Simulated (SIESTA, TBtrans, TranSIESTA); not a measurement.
## Green-function transport: 7 atomic layers of GaAs(001), As-terminated, between Pd(100) leads (relaxed at zero bias, lead layers held)

Which level of theory is enough for the transmission of 7 atomic layers of GaAs(001), As-terminated, between Pd(100) leads (relaxed at zero bias, lead layers held)? The current runs along the third cell vector; the first and last atoms are layers of the leads.

Calculated with SIESTA 5.4.2, TranSIESTA 5.4.2 and TBtrans 5.4.2; PBE, numerical atomic orbitals (DZP), PseudoDojo norm-conserving files converted to PSML; other levels are named step by step, in the first sound run; inputs show where later runs differ.

Report form: the programs' logs are mostly left out.

In doubt: a PseudoDojo file used here is known to give poor structures and forces, which bears on pressures, cells, forces and phonons.

## (1) The structure

The cell holds 33 atoms: 26 Pd, 4 As and 3 Ga. Cell: a = 3.940 Å, b = 3.940 Å, c = 36.080 Å, α = 90.0°, β = 90.0°, γ = 90.0°. Regions: left electrode layer, 8 atoms (8 Pd); scattering region, 17 atoms (10 Pd, 4 As and 3 Ga); right electrode layer, 8 atoms (8 Pd). The structure's axis is c.

## (2) Relaxing the channel

Contact distances set the coupling to the leads, so they are relaxed before any transport step; the lead layers are held so that they stay copies of the electrode cell.

The input, RELAX.fdf:

```
SystemLabel RELAX
NumberOfAtoms 33
NumberOfSpecies 3
%block ChemicalSpeciesLabel
  1 46 Pd
  2 33 As
  3 31 Ga
%endblock ChemicalSpeciesLabel
LatticeConstant 1.0 Ang
%block LatticeVectors
  3.940000 0.000000 0.000000
  0.000000 3.940000 0.000000
  0.000000 0.000000 36.080043
%endblock LatticeVectors
AtomicCoordinatesFormat Ang
%block AtomicCoordinatesAndAtomicSpecies
  0.000000 0.000000 0.985000 1
  1.970000 1.970000 0.985000 1
  1.970000 0.000000 2.955000 1
  0.000000 1.970000 2.955000 1
  0.000000 0.000000 4.925000 1
  1.970000 1.970000 4.925000 1
  1.970000 0.000000 6.895000 1
  0.000000 1.970000 6.895000 1
  0.000000 0.000000 8.865000 1
  1.970000 1.970000 8.865000 1
  1.970000 0.000000 10.835000 1
  0.000000 1.970000 10.835000 1
  0.000000 0.000000 12.622372 2
  1.970000 0.000000 14.099922 3
  1.970000 1.970000 15.577472 2
  0.000000 1.970000 17.055021 3
  0.000000 0.000000 18.532571 2
  1.970000 0.000000 20.010121 3
  1.970000 1.970000 21.487670 2
  1.970000 0.000000 23.275043 1
  0.000000 1.970000 23.275043 1
  0.000000 0.000000 25.245043 1
  1.970000 1.970000 25.245043 1
  1.970000 0.000000 27.215043 1
  0.000000 1.970000 27.215043 1
  0.000000 0.000000 29.185043 1
  1.970000 1.970000 29.185043 1
  1.970000 0.000000 31.155043 1
  0.000000 1.970000 31.155043 1
  0.000000 0.000000 33.125043 1
  1.970000 1.970000 33.125043 1
  1.970000 0.000000 35.095043 1
  0.000000 1.970000 35.095043 1
%endblock AtomicCoordinatesAndAtomicSpecies
XC.Functional GGA
XC.Authors PBE
PAO.BasisSize DZP
PAO.EnergyShift 0.01 Ry
PAO.SplitNorm 0.15
Mesh.Cutoff 250 Ry
ElectronicTemperature 800 K
Spin non-polarized
MaxSCFIterations 70
SCF.MustConverge true
SCF.DM.Tolerance 0.001
SCF.H.Tolerance 0.01 eV
SCF.Mixer.Method Pulay
SCF.Mixer.Weight 0.05
SCF.Mixer.History 10
WriteMullikenPop 1
%block kgrid.MonkhorstPack
  5 0 0 0.0
  0 5 0 0.0
  0 0 1 0.0
%endblock kgrid.MonkhorstPack
Diag.ParallelOverK true
MD.TypeOfRun Broyden
MD.Steps 16
MD.MaxForceTol 0.08 eV/Ang
MD.MaxDispl 0.15 Ang
Geometry.Must.Converge false
WriteForces true
WriteMDXmol true
%block Geometry.Constraints
  atom [1 -- 8]
  atom [26 -- 33]
%endblock Geometry.Constraints
```

Started as:

```bash
> OMP_NUM_THREADS=1 mpirun -n 4 siesta RELAX.fdf > relax.out
```

Elapsed: 13 min, on 4 MPI ranks of Arm Neoverse V1, shared host; peak memory 1.5 GiB.

Relaxation path:

```
step  energy less that of the first step (eV)
   1                                   0.0000
   2                                  -0.1694
   3                                  -0.4108
   4                                  -0.3984
   5                                  -0.4233
   6                                  -0.4236
   7                                  -0.4282
```

The atoms that moved most (Å):

```
atom     dx     dy      dz  length
As19  0.000  0.000   0.153   0.153
As13  0.000  0.000  -0.151   0.151
Pd12  0.000  0.000   0.095   0.095
Pd21  0.000  0.000  -0.093   0.093
Pd11  0.000  0.000  -0.037   0.037
Pd20  0.000  0.000   0.037   0.037
Pd23  0.000  0.000  -0.026   0.026
 Pd9  0.000  0.000   0.025   0.025
```

Final coordinates:

```cif
data_structure
_symmetry_space_group_name_H-M 'P 1'
_symmetry_Int_Tables_number 1
_cell_length_a 3.9400
_cell_length_b 3.9400
_cell_length_c 36.0800
_cell_angle_alpha 90.000
_cell_angle_beta 90.000
_cell_angle_gamma 90.000
_cell_volume 560.09
loop_
_atom_site_label
_atom_site_type_symbol
_atom_site_fract_x
_atom_site_fract_y
_atom_site_fract_z
_atom_site_occupancy
Pd1 Pd 0.00000 0.00000 0.02730 1
Pd2 Pd 0.50000 0.50000 0.02730 1
Pd3 Pd 0.50000 0.00000 0.08190 1
Pd4 Pd 0.00000 0.50000 0.08190 1
Pd5 Pd 0.00000 0.00000 0.13650 1
Pd6 Pd 0.50000 0.50000 0.13650 1
Pd7 Pd 0.50000 0.00000 0.19110 1
Pd8 Pd 0.00000 0.50000 0.19110 1
Pd9 Pd 0.00000 0.00000 0.24639 1
Pd10 Pd 0.50000 0.50000 0.24519 1
Pd11 Pd 0.50000 0.00000 0.29928 1
Pd12 Pd 0.00000 0.50000 0.30294 1
As13 As 0.00000 0.00000 0.34565 1
Ga14 Ga 0.50000 0.00000 0.39039 1
As15 As 0.50000 0.50000 0.43154 1
Ga16 Ga 0.00000 0.50000 0.47268 1
As17 As 0.00000 0.00000 0.51385 1
Ga18 Ga 0.50000 0.00000 0.55498 1
As19 As 0.50000 0.50000 0.59978 1
Pd20 Pd 0.50000 0.00000 0.64611 1
Pd21 Pd 0.00000 0.50000 0.64251 1
Pd22 Pd 0.00000 0.00000 0.70022 1
Pd23 Pd 0.50000 0.50000 0.69898 1
Pd24 Pd 0.50000 0.00000 0.75410 1
Pd25 Pd 0.00000 0.50000 0.75451 1
Pd26 Pd 0.00000 0.00000 0.80890 1
Pd27 Pd 0.50000 0.50000 0.80890 1
Pd28 Pd 0.50000 0.00000 0.86350 1
Pd29 Pd 0.00000 0.50000 0.86350 1
Pd30 Pd 0.00000 0.00000 0.91810 1
Pd31 Pd 0.50000 0.50000 0.91810 1
Pd32 Pd 0.50000 0.00000 0.97270 1
Pd33 Pd 0.00000 0.50000 0.97270 1
```

Numbers from this step:

```
free energy                            : -113614.6583 eV
Fermi energy                           : -4.971 eV
orbitals                               : 620
largest force component on a free atom : 0.03739 eV/Å
geometry steps                         : 8
```

The path lists 7 of the run's 8 geometries; the energy of the last one is missing from the table. From the first geometry to the last the energy changes by -0.431 eV.

## (3) One principal layer of the lead

This step: PBE, numerical atomic orbitals (DZP), PseudoDojo norm-conserving files converted to PSML; periodic bulk run (SIESTA 5.4.2).

System of this step: principal layer of the lead. It takes space group Fm-3m (No. 225, cubic). The conventional cell has a = 3.940 Å, b = 3.940 Å, c = 3.940 Å, α = 90.00°, β = 90.00°, γ = 90.00°. Nearest to Pd lie 12 Pd at 2.79 Å.

The half-infinite leads enter through self-energies, which come from the Hamiltonian of one bulk principal layer. This run also gives the lead's Fermi level, to which the junction is matched.

The input, ELEC.fdf:

```
SystemLabel ELEC
NumberOfAtoms 8
NumberOfSpecies 3
%block ChemicalSpeciesLabel
  1 46 Pd
  2 33 As
  3 31 Ga
%endblock ChemicalSpeciesLabel
LatticeConstant 1.0 Ang
%block LatticeVectors
  3.940000 0.000000 0.000000
  0.000000 3.940000 0.000000
  0.000000 0.000000 7.880000
%endblock LatticeVectors
AtomicCoordinatesFormat Ang
%block AtomicCoordinatesAndAtomicSpecies
  0.000000 0.000000 0.985000 1
  1.970000 1.970000 0.985000 1
  1.970000 0.000000 2.955000 1
  0.000000 1.970000 2.955000 1
  0.000000 0.000000 4.925000 1
  1.970000 1.970000 4.925000 1
  1.970000 0.000000 6.895000 1
  0.000000 1.970000 6.895000 1
%endblock AtomicCoordinatesAndAtomicSpecies
XC.Functional GGA
XC.Authors PBE
PAO.BasisSize DZP
PAO.EnergyShift 0.01 Ry
PAO.SplitNorm 0.15
Mesh.Cutoff 300 Ry
ElectronicTemperature 300 K
Spin non-polarized
MaxSCFIterations 200
SCF.MustConverge true
SCF.DM.Tolerance 0.0001
SCF.H.Tolerance 0.001 eV
SCF.Mixer.Method Pulay
SCF.Mixer.Weight 0.05
SCF.Mixer.History 10
WriteMullikenPop 1
%block kgrid.MonkhorstPack
  8 0 0 0.0
  0 8 0 0.0
  0 0 12 0.0
%endblock kgrid.MonkhorstPack
Diag.ParallelOverK true
TS.HS.Save true
TS.DE.Save true
```

Started as:

```bash
> OMP_NUM_THREADS=1 mpirun -n 4 siesta ELEC.fdf > dzp.lead.out
```

Run time: 31 s. Hardware: 4 MPI ranks; peak memory 0.89 GiB.

Numbers from this step:

```
free energy                                    : -29486.8948 eV
Fermi energy                                   : -5.536 eV
orbitals                                       : 152
largest coupling past the next principal layer : 0 eV
```

SIESTA lists orbital radii in bohr. The longest on the lead's atoms, 7.50 bohr, is 3.97 Å, so two such orbitals overlap up to 7.94 Å; the nearest atoms of layers two apart are 10.05 Å apart. The projectors of the pseudopotentials let the Hamiltonian reach a little farther than the overlap.

The open system couples each principal layer to its neighbours alone. The stored Hamiltonian has no element past the next layer.

## (4) The junction at zero bias

This step: PBE, numerical atomic orbitals (DZP), PseudoDojo norm-conserving files converted to PSML; open system by non-equilibrium Green functions (TranSIESTA 5.4.2).

System of this step: 7 atomic layers of GaAs(001), As-terminated, between Pd(100) leads as built, then relaxed. The cell holds 33 atoms: 26 Pd, 4 As and 3 Ga. Cell: a = 3.940 Å, b = 3.940 Å, c = 36.080 Å, α = 90.0°, β = 90.0°, γ = 90.0°. Regions: left electrode layer, 8 atoms (8 Pd); scattering region, 17 atoms (10 Pd, 4 As and 3 Ga); right electrode layer, 8 atoms (8 Pd). The structure's axis is c.

Now the junction itself. A periodic cycle gives a start, then the density is found from Green functions with open boundaries, summed on a complex contour that starts below the deepest valence shell.

The input, DEV.fdf:

```
SystemLabel DEV
NumberOfAtoms 33
NumberOfSpecies 3
%block ChemicalSpeciesLabel
  1 46 Pd
  2 33 As
  3 31 Ga
%endblock ChemicalSpeciesLabel
LatticeConstant 1.0 Ang
%block LatticeVectors
  3.940000 0.000000 0.000000
  0.000000 3.940000 0.000000
  0.000000 0.000000 36.080043
%endblock LatticeVectors
AtomicCoordinatesFormat Ang
%block AtomicCoordinatesAndAtomicSpecies
  0.000000 0.000000 0.985000 1
  1.970000 1.970000 0.985000 1
  1.970000 0.000000 2.955000 1
  0.000000 1.970000 2.955000 1
  0.000000 0.000000 4.925000 1
  1.970000 1.970000 4.925000 1
  1.970000 0.000000 6.895000 1
  0.000000 1.970000 6.895000 1
  0.000000 0.000000 8.889706 1
  1.970000 1.970000 8.846423 1
  1.970000 -0.000000 10.797865 1
  0.000000 1.970000 10.929949 1
  -0.000000 0.000000 12.471127 2
  1.970000 -0.000000 14.085402 3
  1.970000 1.970000 15.569842 2
  0.000000 1.970000 17.054448 3
  0.000000 0.000000 18.539561 2
  1.970000 0.000000 20.023806 3
  1.970000 1.970000 21.640262 2
  1.970000 0.000000 23.311842 1
  0.000000 1.970000 23.181937 1
  0.000000 -0.000000 25.263829 1
  1.970000 1.970000 25.219051 1
  1.970000 -0.000000 27.208010 1
  -0.000000 1.970000 27.222781 1
  0.000000 0.000000 29.185043 1
  1.970000 1.970000 29.185043 1
  1.970000 0.000000 31.155043 1
  0.000000 1.970000 31.155043 1
  0.000000 0.000000 33.125043 1
  1.970000 1.970000 33.125043 1
  1.970000 0.000000 35.095043 1
  0.000000 1.970000 35.095043 1
%endblock AtomicCoordinatesAndAtomicSpecies
XC.Functional GGA
XC.Authors PBE
PAO.BasisSize DZP
PAO.EnergyShift 0.01 Ry
PAO.SplitNorm 0.15
Mesh.Cutoff 300 Ry
ElectronicTemperature 300 K
Spin non-polarized
MaxSCFIterations 200
SCF.MustConverge true
SCF.DM.Tolerance 0.002
SCF.H.Tolerance 0.03 eV
TS.SCF.DM.Tolerance 0.0001
TS.SCF.H.Tolerance 2.205e-04 Ry
SCF.Mixer.Method Pulay
SCF.Mixer.Weight 0.05
SCF.Mixer.History 10
WriteMullikenPop 1
%block kgrid.MonkhorstPack
  8 0 0 0.0
  0 8 0 0.0
  0 0 2 0.0
%endblock kgrid.MonkhorstPack
%block TS.Elecs
  Left
  Right
%endblock TS.Elecs
%block TS.Elec.Left
  HS ELEC.TSHS
  DM-init bulk
  chemical-potential Left
  semi-inf-direction -A3
  electrode-position 1
  bulk true
  Eta 0.0001 eV
  Out-of-core true
  tbt.Out-of-core false
%endblock TS.Elec.Left
%block TS.Elec.Right
  HS ELEC.TSHS
  DM-init bulk
  chemical-potential Right
  semi-inf-direction +A3
  electrode-position end -1
  bulk true
  Eta 0.0001 eV
  Out-of-core true
  tbt.Out-of-core false
%endblock TS.Elec.Right
%block TS.ChemPots
  Left
  Right
%endblock TS.ChemPots
%block TS.ChemPot.Left
  mu V/2
  contour.eq
    begin
      C-Left
      T-Left
    end
%endblock TS.ChemPot.Left
%block TS.Contour.C-Left
  part circle
  from -110.0 eV + V/2 to -10 kT + V/2
  points 40
  method g-legendre
%endblock TS.Contour.C-Left
%block TS.Contour.T-Left
  part tail
  from prev to inf
  points 10
  method g-fermi
%endblock TS.Contour.T-Left
%block TS.ChemPot.Right
  mu -V/2
  contour.eq
    begin
      C-Right
      T-Right
    end
%endblock TS.ChemPot.Right
%block TS.Contour.C-Right
  part circle
  from -110.0 eV - V/2 to -10 kT - V/2
  points 40
  method g-legendre
%endblock TS.Contour.C-Right
%block TS.Contour.T-Right
  part tail
  from prev to inf
  points 10
  method g-fermi
%endblock TS.Contour.T-Right
TS.Elecs.Neglect.Principal true
TS.Contours.Eq.Pole 2.5 eV
%block TS.Contours.nEq
  neq
%endblock TS.Contours.nEq
%block TS.Contour.nEq.neq
  part line
  from -|V|/2 - 5 kT to |V|/2 + 5 kT
  delta 0.02 eV
  method mid-rule
%endblock TS.Contour.nEq.neq
Diag.ParallelOverK true
SaveElectrostaticPotential true
DM.UseSaveDM true
SolutionMethod transiesta
TS.Voltage 0 eV
TS.SCF.dQ.Converge false
TS.Contours.nEq.Eta 0.005 eV
```

Started as:

```bash
> OMP_NUM_THREADS=1 mpirun -n 4 siesta DEV.fdf > dzp.scf0.out
```

Elapsed: 19 min, on 4 MPI ranks; peak memory 1.6 GiB.

The run finished; it serves as a test, and its numbers are not taken as the result.

The cycle met its tolerances with 280 electrons missing, so this case is not a sound solution and its transmission is not used. The charge balance is the check that shows it.

## (5) Self-consistent junction, 0 V, case periodic cell

This step: PBE, numerical atomic orbitals (DZP), PseudoDojo norm-conserving files converted to PSML; periodic run of the junction (SIESTA 5.4.2).

Changed here: periodic cell. A periodic run needs no contour and no self-energies in its cycle; at zero bias it agrees with the open one where the leads screen well.

Changes to DEV.fdf since step 4:

```diff
@@ -60,6 +60,4 @@
 SCF.MustConverge true
-SCF.DM.Tolerance 0.002
-SCF.H.Tolerance 0.03 eV
-TS.SCF.DM.Tolerance 0.0001
-TS.SCF.H.Tolerance 2.205e-04 Ry
+SCF.DM.Tolerance 0.0001
+SCF.H.Tolerance 0.001 eV
 SCF.Mixer.Method Pulay
@@ -157,5 +155,3 @@
 DM.UseSaveDM true
-SolutionMethod transiesta
-TS.Voltage 0 eV
-TS.SCF.dQ.Converge false
-TS.Contours.nEq.Eta 0.005 eV
+SolutionMethod diagon
+TS.HS.Save true
```

Started as:

```bash
> OMP_NUM_THREADS=1 mpirun -n 4 siesta DEV.fdf > periodic.scf0.out
```

Run time: 12 min. Hardware: 4 MPI ranks; peak memory 1.6 GiB.

Counted from each run's Fermi level, the end layer's on-site energies lie 0.0097 eV from those of the bulk electrode, a small step on average.

(Continued in part 2 of 3.)

[Logs are printed without paths, hosts, clocks, repeated set-up lines and the standing remarks that a program may print on its own settings, such as how far it seeks lower states.]

[Hosts, paths, dates, database ids (printed as entryN), source tags and the programs' standing remarks are cut or masked in the printed files.]
